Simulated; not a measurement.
Records of electronic-structure calculations.

```xyz
4
Lattice="5.651 0.000 0.000 0.000 5.651 0.000 0.000 0.000 5.651" Properties=species:S:1:pos:R:3 pbc="T T T" subject="BiBr3 (model cell, started as ReO3 type): from the cell to its phonons" method="DFT PBEsol, scalar-relativistic, plane waves, PAW" program="unnamed code" settings_of_one_run="cutoff 420 eV, 6×6×6 k-mesh, 1×1×1 q-mesh, fixed occupations" cost="4 runs, 8.6 min in all on 4 threads of Arm Neoverse N1, shared host (the runs of this entry)" notes="The structure was built from a prototype and need not be the compound’s stable phase. In doubt: the program warns that the response may not be converged on this k-mesh (in some of the runs), which bears on the force constants and all frequencies. The program’s warnings: field response mesh resolution and vibrations at or below zero. The q mesh is too sparse to interpolate, so only the solved wavevectors are given. Spin-orbit coupling is left out, which can matter for the heavy elements here. The starting cell was built on a prototype and not taken from a measurement, so the phase need not exist. With the macroscopic field of the longitudinal modes the top of the zone-centre spectrum lies at 172 cm⁻¹, against 49 cm⁻¹ without it. These are harmonic frequencies at zero temperature: anharmonic shifts, linewidths and thermal expansion are left out." space_group_after_relaxation_within_0p01_a="Pm-3m" volume_per_atom="45.1 Å³" gap_on_the_k_mesh="0.594 eV" highest_optical_mode_at_the_zone_centre_no_lo_to_term="49.5 cm⁻¹" top_of_the_zone_centre_spectrum_with_the_field="172 cm⁻¹" lowest_optical_zone_centre_mode="-53.9 cm⁻¹" lowest_mode_on_the_q_mesh_acoustic_modes_at_gamma_apart="-53.9 cm⁻¹" imaginary_modes_on_the_1x1x1_q_mesh="yes"
Bi    0.000    0.000    0.000
Br    2.826    0.000    0.000
Br    0.000    2.826    0.000
Br    0.000    0.000    2.826
```

[Logs are printed without paths, hosts, clocks, repeated set-up lines and the standing remarks that a program may print on its own settings, such as how far it seeks lower states.]

[Hosts, paths, dates, database ids (printed as entryN), source tags and the programs' standing remarks are cut or masked in the printed files.]
